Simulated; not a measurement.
# SbI3 monolayer in a perpendicular field, part 2 of 2

What dipole does a perpendicular field induce in the SbI3 monolayer, and does the gap follow? A positive field points along +c.

Plane-wave DFT, PBE-D3(BJ), built-in PAW.

So far, gap on the k-mesh (eV): step 2 (relaxation) 2.20.

## (3) Atoms held, field 0

A sawtooth potential applies the field, turning back in the middle of the vacuum. With the dipole correction the typed value is the field outside the slab. The induced dipole is small, so the SCF threshold is tight.

The cell differs from the one that the last finished run ended in (c 37.249 → 21.578 Å).

File input.yaml:

```yaml
crystal:
  lattice:
    - [7.4034013702, 0.0, 0.0]
    - [-3.7017006851, 6.411533661, 0.0]
    - [0.0, 0.0, 21.5784469664]
  atoms:
    - { symbol: I, position: [0.6623740728, 0.0, 0.4170828426] }
    - { symbol: I, position: [0.0, 0.6623740728, 0.4170828426] }
    - { symbol: I, position: [0.3376259272, 0.3376259272, 0.4170828426] }
    - { symbol: Sb, position: [0.3333333333, 0.6666666667, 0.5] }
    - { symbol: Sb, position: [0.6666666667, 0.3333333333, 0.5] }
    - { symbol: I, position: [0.3376259272, 0.0, 0.5829171574] }
    - { symbol: I, position: [0.0, 0.3376259272, 0.5829171574] }
    - { symbol: I, position: [0.6623740728, 0.6623740728, 0.5829171574] }
kpoints:
  mp_grid: { grid: [12, 12, 1] }
  band_path:
    path: [[0, 0, 0], [0.5, 0, 0], [0.33333333, 0.33333333, 0], [0, 0, 0]]
    npoints: 16
hamiltonian:
  xc: pbe
  dispersion: d3bj
scf:
  occupations: { method: fermi_dirac, width: 0.02585 }
  convergence: { dr2_threshold: 1.0e-10 }
efield:
  axis: 3
  dipole_correction: true
  ramp_position: 0.97
  ramp_width: 0.06
  amplitude: 0
output:
  dos: { projected: true, e_range: [-6, 5] }
  write_potential: true
  write_density: true
  volumetric_format: npy
  elf: true
```

Started as:

```
$ dft run input.yaml --threads 4 --pin off --max-ram 6144MiB --backend cpu --events-out ev --progress --plain --runs-dir out
```

Numbers of over 12 decimals in the logs are rounded to 6 here.

The log of the run:

```text
[...]
Crystal: 8 atoms, lattice volume = 1024.268 Å³
Basis set: ecut = 420 eV, 20029 PW (Γ)
Bands: 80, of which v1, the nominal top of the filled ones, is band 66 counted from 1 (65 counted from 0)
Symmetry: 6 space group operations
k-points: 19 of 144 (time reversal used)
[...]
SCF iter   1: F=—  HF=-58051.097407 eV  |F-HF|=—  |Δ(HF+E_count)|=         —  Δρ=5.41e-4  dr2=3.69e-3  ethr=1.77e-3  p=0.000 e·Å  D=6.53e-14 V/Å  ΔV_dip=-0.00 eV  dr2_dipole=2.31e-9  V_vac-E_F(+/−)=4.94/4.94 eV  ⟨swp⟩=16.4  Hψ=9086  notcnv=0  defer=7
efield: sawtooth ramp at fractional position 0.9700 (set: `efield.ramp_position`, or a place that a band, a saddle search or an elastic batch's reference lends), width 0.0600; the density the first Hamiltonian is built on has a dipole p = 0.000 e·Å; the dipole correction subtracts the counter field D = 6.53e-14 V/Å, which shifts the + side's vacuum level by -0.00 eV against the − side's; the planar-averaged density in the ramp window peaks in size at 7.9e-6 e/Å³
[...]
SCF iter   2: F=—  HF=-58051.101705 eV  |F-HF|=—  |Δ(HF+E_count)|=   4.30e-3  Δρ=3.12e-4  dr2=1.22e-3  ethr=2.79e-6  p=-0.000 e·Å  D=-7.82e-6 V/Å  ΔV_dip=0.00 eV  dr2_dipole=2.37e-8  V_vac-E_F(+/−)=4.95/4.95 eV  ⟨swp⟩=2.6  Hψ=2788  notcnv=0  defer=152
[...]
SCF iter  11: F=-58051.103243 eV  HF=-58051.103243 eV  |F-HF|=4.37e-11  |Δ(HF+E_count)|=  2.91e-11  Δρ=1.85e-8  dr2=6.18e-12  ethr=1.00e-12  p=-0.000 e·Å  D=-5.89e-8 V/Å  ΔV_dip=0.00 eV  dr2_dipole=3.85e-13  V_vac-E_F(+/−)=4.94/4.94 eV  ⟨swp⟩=15.4  Hψ=6405  notcnv=0
SCF 1 converged in 11 iterations: F = -58051.103243 eV  dr2 = 6.18e-12
[...]
NSCF: frozen V_eff on 49 k-points
efield: sawtooth ramp at fractional position 0.9700 (kept from the solve that this one continues, or follows in the run), width 0.0600; the density the first Hamiltonian is built on has a dipole p = -0.000 e·Å; the dipole correction subtracts the counter field D = -5.89e-8 V/Å, which shifts the + side's vacuum level by +0.00 eV against the − side's; the planar-averaged density in the ramp window peaks in size at 9.1e-6 e/Å³
WARN: The output density's exchange-correlation potential varies sharply where the density is thin. Do not read a vacuum level from v_tot or v_xc, or from such a field of the output density. On a cell that repeats whose density bears no net charge and no dipole along the vacuum's axis use v_es (v_loc + v_h of the components); under efield.dipole_correction with no amplitude use v_es + v_field, which holds any externa [...]
SCF converged after 11 iterations
Free energy (F): -58051.103243 eV
[...]
Internal energy: -58051.103243 eV  (E = F + TS)
E sigma→0 (E₀):  -58051.103243 eV
Fermi energy:    -1.393404 eV
Dipole field:    D = 0.000000 V/Å  (p = 0.000002 e·Å, saw-weighted, corrected)
Work function:   Φ+ = 4.9441 eV   Φ− = 4.9441 eV
Levels:          The Fermi level and band energies are counted from a zero that moves with the ramp; work functions are not
[...]
--- Band table (eV; the first three rows and the last of 19) ---
  k-point 0: bands = [... 62 lower, -2.9726, -2.9726, -2.8587, -2.8174, -0.3352, -0.0959, -0.0959, 0.5987, ... 10 higher]
  k-point 1: bands = [... 62 lower, -2.9988, -2.9677, -2.8114, -2.6889, -0.2717, -0.1026, -0.0844, 0.5931, ... 10 higher]
  k-point 2: bands = [... 62 lower, -3.0580, -2.9967, -2.7431, -2.5646, -0.1855, -0.0935, 0.0059, 0.5727, ... 10 higher]
  k-point 18: bands = [... 62 lower, -3.0003, -3.0003, -2.8597, -2.8597, -0.0159, -0.0159, 0.2983, 0.3192, ... 10 higher]
```

The job ended after 61 s (4 threads of Intel Xeon Platinum 8488C (Sapphire Rapids), shared host; peak memory 3.9 GiB; 4 min of CPU time).

The column dr2 measures how far the density is from self-consistency, as an energy; F and HF (Harris–Foulkes) agree once it is small.

This step gave:

```
gap on the k-mesh                  : 2.190 eV
dipole along the normal            : 1.75e-6 e·Å
gap along the path                 : 2.190 eV
smallest direct gap along the path : 2.332 eV
ionisation energy, upper face      : 6.076 eV
electron affinity, upper face      : 3.886 eV
gap, the smaller of path and mesh  : 2.190 eV
```

Running mean over a fixed 2.7 Å (it still follows the layers) of the planar mean; the ramp of the sawtooth is left out. Table of electron's electrostatic potential energy less the Fermi level by z:

z (Å), electron's electrostatic potential energy less the Fermi level (eV) and a bar from the least value:
```
      3.0       4.94 ##############################
      3.5       4.94 ##############################
      4.0       4.94 ##############################
      4.5       4.94 ##############################
      5.0       4.94 ##############################
      5.5       4.93 ##############################
      6.0       4.89 ##############################
      6.5       4.72 #############################
      7.0       4.05 ##########################
      7.5       2.96 #####################
      8.0       1.83 ################
      8.5       0.58 ##########
      9.0      -0.50 #####
      9.5      -1.38 ##
     10.0      -1.61 
     10.5      -1.70 
     11.0      -1.72 
     11.5      -1.62 
     12.0      -1.45 #
     12.5      -0.66 #####
     13.0       0.41 ##########
     13.5       1.63 ###############
     14.0       2.79 ####################
     14.5       3.89 #########################
     15.0       4.67 #############################
     15.5       4.88 ##############################
     16.0       4.93 ##############################
     16.5       4.94 ##############################
     17.0       4.94 ##############################
     17.5       4.94 ##############################
     18.0       4.94 ##############################
     18.5       4.94 ##############################
```

The density of states has structure finer than the step of the table below, so its rows give means over 0.25 eV, whole bins alone (the curve runs from -6 to 3.04 eV). Peaks (eV: height): -2.530: 46.9, -2.360: 45.6, -1.890: 25.4, -1.640: 33.6, -1.310: 27.7, 1.220: 34.6, 1.690: 33.7.

The density of states by energy, zero at the Fermi level of the run, which the smearing sets inside the gap; means over each step:

| energy (eV) | density of states (states/eV a cell) |
| --- | --- |
| -5.25 | 0 |
| -5.00 | 2.07 |
| -4.75 | 9.75 |
| -4.50 | 6.42 |
| -4.25 | 4.28 |
| -4.00 | 9.15 |
| -3.75 | 6.64 |
| -3.50 | 7.13 |
| -3.25 | 1.13 |
| -3.00 | 5.66 |
| -2.75 | 6.57 |
| -2.50 | 15.6 |
| -2.25 | 19.0 |
| -2.00 | 15.8 |
| -1.75 | 14.0 |
| -1.50 | 8.62 |
| -1.25 | 12.2 |
| -1.00 | 0.207 |
| -0.75 | 0 |
| -0.50 | 0 |
| -0.25 | 0 |
| 0.00 | 0 |
| 0.25 | 0 |
| 0.50 | 0 |
| 0.75 | 0 |
| 1.00 | 0.194 |
| 1.25 | 10.9 |
| 1.50 | 7.74 |
| 1.75 | 12.0 |
| 2.00 | 13.8 |
| 2.25 | 2.88 |
| 2.50 | 0.288 |
| 2.75 | 0 |

Projected DOS per atom over height of the atomic layer and energy from the Fermi level. Layers: I3 Sb2 I3 from below.

Ten even steps from '0' (0.00 states/eV) to '9' (3.05 states/eV), each cell a mean:
```
000
000
292
282
171
000
000
000
000
000
414
606
808
808
303
111
232
232
242
121
000
000
```
Columns: height of the atomic layer (Å) from 9 to 12.6; rows upwards: energy from the Fermi level (eV) from -5.96 to 3.04.

The electronic bands at the labelled points (eV, zero at the Fermi level of the run, which the smearing sets inside the gap):

| point | band 63 | band 64 | band 65 | band 66 | band 67 | band 68 | band 69 | band 70 |
| --- | --- | --- | --- | --- | --- | --- | --- | --- |
| Γ | -1.58 | -1.58 | -1.47 | -1.42 | 1.06 | 1.30 | 1.30 | 1.99 |
| halfway | -1.74 | -1.66 | -1.31 | -1.13 | 1.22 | 1.37 | 1.57 | 1.92 |
| M | -1.91 | -1.64 | -1.44 | -1.17 | 1.22 | 1.54 | 1.81 | 1.83 |
| halfway | -1.72 | -1.63 | -1.45 | -1.31 | 1.31 | 1.49 | 1.72 | 1.74 |
| K | -1.61 | -1.61 | -1.47 | -1.47 | 1.38 | 1.38 | 1.69 | 1.71 |
| halfway | -1.84 | -1.57 | -1.31 | -1.17 | 1.21 | 1.41 | 1.68 | 1.90 |
| Γ | -1.58 | -1.58 | -1.47 | -1.42 | 1.06 | 1.30 | 1.30 | 1.99 |

ELF in the ca plane at fractional y = 0.333, with atoms of I and Sb within 0.2 Å of it. It is the smooth field of the valence electrons, not physical close to the nuclei.

Ten even steps from '0' (0.00) to '9' (0.79), each cell a mean:
```
00000000000000000000000015875236898631000000
00000000000000000000000013787668998521000000
00000000000000000000001234578889986310000000
00000000000000000000113444456788753100000000
00000000000000000000124433444333210000000000
00000000000000000000134200243100000000000000
00000000000000000000144100144100000000000000
00000000000000000001134300243100000000000000
00000000000000012344444443442100000000000000
00000000000000246888876544431100000000000000
00000000000001479988788632110000000000000000
00000000000012589975567741000000000000000000
00000000000013689863347851000000000000000000
00000000000012589863347861000000000000000000
00000000000002479875578851001111000000000000
00000000000001368988889720135665421000000000
00000000000000135788887311379988864200000000
00000000000000002345542102798778986310000000
00000000000000000001100015886457898521000000
00000000000000000000000016874335898631000000
```
Columns run along c (16.0 Å, from fractional 0.09 to 0.83 of the cell), rows up along a (7.4 Å). Atoms in or near the plane, at fractional coordinates: I at (0.42, 0.34), Sb at (0.50, 0.67), I at (0.58, 0.00).

Valence density in the ca plane at fractional y = 0.333, with atoms of I and Sb within 0.2 Å of it. It is the smooth field of the valence electrons, not physical close to the nuclei.

Ten steps, logarithmic in the rise over the least value, from '0' (0 e/Å³) to '9' (16 e/Å³), each cell a mean:
```
00000000000000000000000001237996320000000000
00000000000000000000000001234664310000000000
00000000000000000000000111123332100000000000
00000000000000000000001222222211000000000000
00000000000000000000012455421100000000000000
00000000000000000000013688631000000000000000
00000000000000000000013799731000000000000000
00000000000000000000013688631000000000000000
00000000000000000001112344321000000000000000
00000000000000000112222222110000000000000000
00000000000000001233332211000000000000000000
00000000000000001357753210000000000000000000
00000000000000002379974210000000000000000000
00000000000000002379974210000000000000000000
00000000000000001357753210000000000000000000
00000000000000001233432100001110000000000000
00000000000000000112211000012222100000000000
00000000000000000000000000123443210000000000
00000000000000000000000001236875310000000000
00000000000000000000000001247997320000000000
```
Columns run along c (16.0 Å, from fractional 0.09 to 0.83 of the cell), rows up along a (7.4 Å). Atoms in or near the plane, at fractional coordinates: I at (0.42, 0.34), Sb at (0.50, 0.67), I at (0.58, 0.00).

Electrostatic potential energy in the ca plane at fractional y = 0.333, with atoms of I and Sb within 0.2 Å of it. With pseudopotentials it is smooth inside the atoms' cores, unlike the true potential.

Values in eV, 11 rows by 16 columns, each cell a mean:
```
  4   4   4   4   4   4   3   3   2  -3 -12 -13   1   3   4   4
  4   4   4   4   4   4   3   2  -2  -4  -9  -6   3   4   4   4
  4   4   4   4   4   4   3   0 -17 -19  -3   2   3   4   4   4
  4   4   4   4   4   4   3  -2 -21 -22  -5   3   3   4   4   4
  4   4   4   4   4   3   3  -1 -17 -20  -2   3   3   4   4   4
  4   4   4   4   4   3  -3  -9  -5  -4   1   3   3   4   4   4
  4   4   4   4   4   2 -12 -10  -7   2   3   3   3   4   4   4
  4   4   4   4   3   2 -12  -4  -8   2   3   3   3   4   4   4
  4   4   4   4   3   3  -7 -15  -1   2   1   2   3   4   4   4
  4   4   4   4   4   3   2   1   2   1 -12 -10   2   3   4   4
  4   4   4   4   4   3   3   3   3  -3  -9 -12   1   3   4   4
```
Columns run along c (16.0 Å, from fractional 0.09 to 0.83 of the cell; values clipped at the 3rd and 97th percentile), rows up along a (7.4 Å). Atoms in or near the plane, at fractional coordinates: I at (0.42, 0.34), Sb at (0.50, 0.67), I at (0.58, 0.00).

The gap is 2.19 eV, with the valence edge 6.08 eV and the conduction edge 3.89 eV under the upper vacuum level. Spin-orbit coupling, left out in this run, matters for the bands of elements this heavy.

## (4) Atoms held, field 0.1 V/Å

input.yaml, as its differences from that of step 3:

```diff
@@ -30,5 +30,4 @@
   ramp_width: 0.06
-  amplitude: 0
+  amplitude: 0.1
 output:
-  dos: { projected: true, e_range: [-6, 5] }
   write_potential: true
@@ -36,2 +35 @@
   volumetric_format: npy
-  elf: true
```

The log of the run:

```text
[...]
Crystal: 8 atoms, lattice volume = 1024.268 Å³
Basis set: ecut = 420 eV, 20029 PW (Γ)
Bands: 80, of which v1, the nominal top of the filled ones, is band 66 counted from 1 (65 counted from 0)
Symmetry: 6 space group operations
k-points: 19 of 144 (time reversal used)
[...]
k-point 0: bands = [... 62 lower, -2.9695, -2.9695, -2.8591, -2.8178, -0.3356, -0.0964, -0.0964, 0.5982, ... 10 higher]
  k-point 1: bands = [... 62 lower, -2.9992, -2.9669, -2.8117, -2.6892, -0.2722, -0.1031, -0.0848, 0.5925, ... 10 higher]
  k-point 2: bands = [... 62 lower, -3.0588, -2.9964, -2.7434, -2.5650, -0.1860, -0.0940, 0.0055, 0.5722, ... 10 higher]
  k-point 18: bands = [... 62 lower, -3.0008, -3.0008, -2.8598, -2.8598, -0.0164, -0.0164, 0.2976, 0.3188, ... 10 higher]
[key lines of the parts left out:]
SCF converged after 13 iterations
Free energy (F): -58051.110755 eV
Fermi energy:    -1.393867 eV
Dipole field:    D = 0.026541 V/Å  (p = 0.150234 e·Å, saw-weighted, corrected)
```

It took 64 s on 4 threads; peak memory 3.4 GiB; 4.2 min of CPU time.

The dipole is 0.150 e·Å, and the gap 2.190 eV.

## (5) Single point, field -0.1 V/Å

input.yaml, as its differences from that of step 4:

```diff
@@ -30,3 +30,3 @@
   ramp_width: 0.06
-  amplitude: 0.1
+  amplitude: -0.1
 output:
```

The log of the run:

```text
[...]
Crystal: 8 atoms, lattice volume = 1024.268 Å³
Basis set: ecut = 420 eV, 20029 PW (Γ)
Bands: 80, of which v1, the nominal top of the filled ones, is band 66 counted from 1 (65 counted from 0)
Symmetry: 6 space group operations
k-points: 19 of 144 (time reversal used)
[...]
k-point 0: bands = [... 62 lower, -2.9695, -2.9695, -2.8591, -2.8178, -0.3356, -0.0964, -0.0964, 0.5982, ... 10 higher]
  k-point 1: bands = [... 62 lower, -2.9992, -2.9669, -2.8117, -2.6892, -0.2722, -0.1031, -0.0848, 0.5925, ... 10 higher]
  k-point 2: bands = [... 62 lower, -3.0588, -2.9964, -2.7434, -2.5650, -0.1860, -0.0940, 0.0055, 0.5722, ... 10 higher]
  k-point 18: bands = [... 62 lower, -3.0008, -3.0008, -2.8598, -2.8598, -0.0164, -0.0164, 0.2976, 0.3188, ... 10 higher]
[key lines of the parts left out:]
SCF converged after 13 iterations
Free energy (F): -58051.110755 eV
Fermi energy:    -1.393867 eV
Dipole field:    D = -0.026541 V/Å  (p = -0.150235 e·Å, saw-weighted, corrected)
```

It took 63 s on 4 threads; peak memory 3.4 GiB.

The dipole is -0.150 e·Å, and the gap 2.190 eV.

## (6) Response, atoms held

This step: plane-wave DFT, PBE-D3(BJ), built-in PAW; response to a field along the normal, atoms held.

The dipoles give the slope, and the difference of two potentials shows where the field is screened.

Numbers from this step:

- equivalent conductor thickness p/(ε₀AE): 5.727 Å
- distance between the outer atoms: 3.578 Å

Table of dipole of the cell by applied field:

```
applied field (V/Å)  dipole of the cell (e·Å)
            -0.1000                    -0.150
             0.0000                    1.8e-6
             0.1000                     0.150
```

Local field over the applied field, running mean. From the potentials at -0.1 and 0.1 V/Å; running mean over 2.5 Å. Local field over applied field against z:

z (Å), local field over applied field and a bar:
```
      4.5      0.999 ##############################
      5.0      0.995 ##############################
      5.5      0.986 ##############################
      6.0      0.961 #############################
      6.5      0.900 ###########################
      7.0      0.785 #######################
      7.5      0.627 ##################
      8.0      0.451 ############
      8.5      0.283 #######
      9.0      0.152 ###
      9.5      0.085 #
     10.0      0.065 
     10.5      0.059 
     11.0      0.059 
     11.5      0.063 
     12.0      0.080 #
     12.5      0.137 ##
     13.0      0.259 ######
     13.5      0.423 ############
     14.0      0.600 #################
     14.5      0.762 ######################
     15.0      0.886 ##########################
     15.5      0.954 #############################
     16.0      0.983 #############################
     16.5      0.994 ##############################
     17.0      0.998 ##############################
     17.5      0.999 ##############################
```

Electrons, planar mean, per unit field. Table of induced electron density by z:

z (Å), induced electron density (e/Å³ per V/Å) and a bar from the least value:
```
     4.03    0.00000 ###############
     4.46    0.00001 ###############
     4.75    0.00001 ###############
     5.18    0.00003 ###############
     5.47    0.00006 ###############
     5.90    0.00015 ################
     6.19    0.00027 ################
     6.62    0.00064 ##################
     6.91    0.00110 ####################
     7.34    0.00219 #########################
     7.62    0.00301 #############################
     8.06    0.00321 ##############################
     8.34    0.00212 #########################
     8.78    0.00141 ######################
     9.21    0.00028 ################
     9.49    0.00023 ################
     9.93   -0.00031 ##############
    10.21   -0.00063 ############
    10.65   -0.00030 ##############
    10.93    0.00030 ################
    11.36    0.00063 ##################
    11.65    0.00031 ################
    12.08   -0.00023 ##############
    12.37   -0.00028 ##############
    12.80   -0.00141 ########
    13.23   -0.00212 #####
    13.52   -0.00321 
    13.95   -0.00301 #
    14.24   -0.00219 #####
    14.67   -0.00110 ##########
    14.96   -0.00064 ############
    15.39   -0.00027 ##############
    15.68   -0.00015 ##############
    16.11   -0.00006 ###############
    16.40   -0.00003 ###############
    16.83   -0.00001 ###############
    17.12   -0.00001 ###############
    17.55    0.00000 ###############
```

The smaller of the gaps on the path and on the k-mesh, counted as 0 under 0.03 eV. The gap stays at 2.19 eV for applied field from -0.1 to 0.1 V/Å.

By hand: between -0.1 and 0.1 V/Å the dipole changes by 0.3005 e·Å, a slope of 1.502 e·Å²/V. A perfect conductor of thickness t has p = ε₀AEt, so t = 180.95 × 1.502 / 47.467 = 5.73 Å (e/ε₀ = 180.95 V·Å, A in Å²).

The induced dipole is that of a conductor 5.73 Å thick.

## (7) Summary of results

```yaml
gap_without_field: 2.19 eV
ionisation_energy_upper_face: 6.08 eV
electron_affinity_upper_face: 3.89 eV
equivalent_conductor_thickness_atoms_held: 5.73 Å
```

In words: The induced dipole equals that of a perfect conductor 5.73 Å thick, while the outer atoms lie 3.58 Å apart; an out-of-plane ε follows only once a thickness t is chosen, by 1 − 1/ε = 5.73 Å / t. The gap stays within 0.01 eV of 2.19 eV over the fields run, up to 0.1 V/Å in size. Semilocal functionals give gaps that are too small, and excitons are not included. Spin-orbit coupling is left out, which matters for the bands of elements this heavy.

[Logs are printed without paths, hosts, clocks, repeated set-up lines and the standing remarks that a program may print on its own settings, such as how far it seeks lower states.]

[Hosts, paths, dates, database ids (printed as entryN), source tags and the programs' standing remarks are cut or masked in the printed files.]

[Maps of the electrostatic potential energy from the program leave out the sawtooth potential of an applied field or a dipole correction, so their vacuum need not be flat; planar profiles and work functions include it.]

[The density of states shown here was stored with 400 of the rows of the run's finer table, so its peaks can read low, often by over a quarter, or be missed, and its means over a window can be off by a tenth or more.]
